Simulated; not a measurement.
An input for the program (IrCl3 (honeycomb trihalide sheet)):

```yaml
crystal:
  lattice:
    - [6.3875, 0.0, 0.0]
    - [-3.19375, 5.5317372667, 0.0]
    - [0.0, 0.0, 18.8616]
  atoms:
    - { symbol: Ir, position: [0.3333333333, 0.6666666667, 0.5] }
    - { symbol: Ir, position: [0.6666666667, 0.3333333333, 0.5] }
    - { symbol: Cl, position: [0.36, 0.0, 0.5758578275] }
    - { symbol: Cl, position: [0.0, 0.36, 0.5758578275] }
    - { symbol: Cl, position: [0.64, 0.64, 0.5758578275] }
    - { symbol: Cl, position: [0.64, 0.0, 0.4241421725] }
    - { symbol: Cl, position: [0.0, 0.64, 0.4241421725] }
    - { symbol: Cl, position: [0.36, 0.36, 0.4241421725] }
  periodic: [true, true, false]
kpoints:
  mp_grid: { grid: [6, 6, 1] }
hamiltonian:
  xc: lda
scf:
  occupations: { method: fermi_dirac, width: 0.02 }
relax:
  f_tol: 0.01
  max_steps: 80
  cell: {}
```

```sh
dft run input.yaml --threads 4 --pin off --max-ram 14745MiB --backend cpu --events-out ev --progress --plain --runs-dir out
```

Question: How long will it take on 4 threads of Arm Neoverse V2, shared host, and how much memory?

It took 27 s; on shared hardware allow 14 s to 54 s. Peak host memory was 1.5 GiB. The sizes that set the cost: 17703 plane waves a state, 7 irreducible k points and 40 SCF cycles.

[Paths, hosts, dates, memory and timing lines, banners, echoed tables and standing remarks are left out of the program output.]

[Logs are printed without paths, hosts, clocks, repeated set-up lines and the standing remarks that a program may print on its own settings, such as how far it seeks lower states.]

[Runs of the session that timed out or met a known fault of the program may be left out.]

[Hosts, paths, dates, database ids (printed as entryN), source tags and the programs' standing remarks are cut or masked in the printed files.]
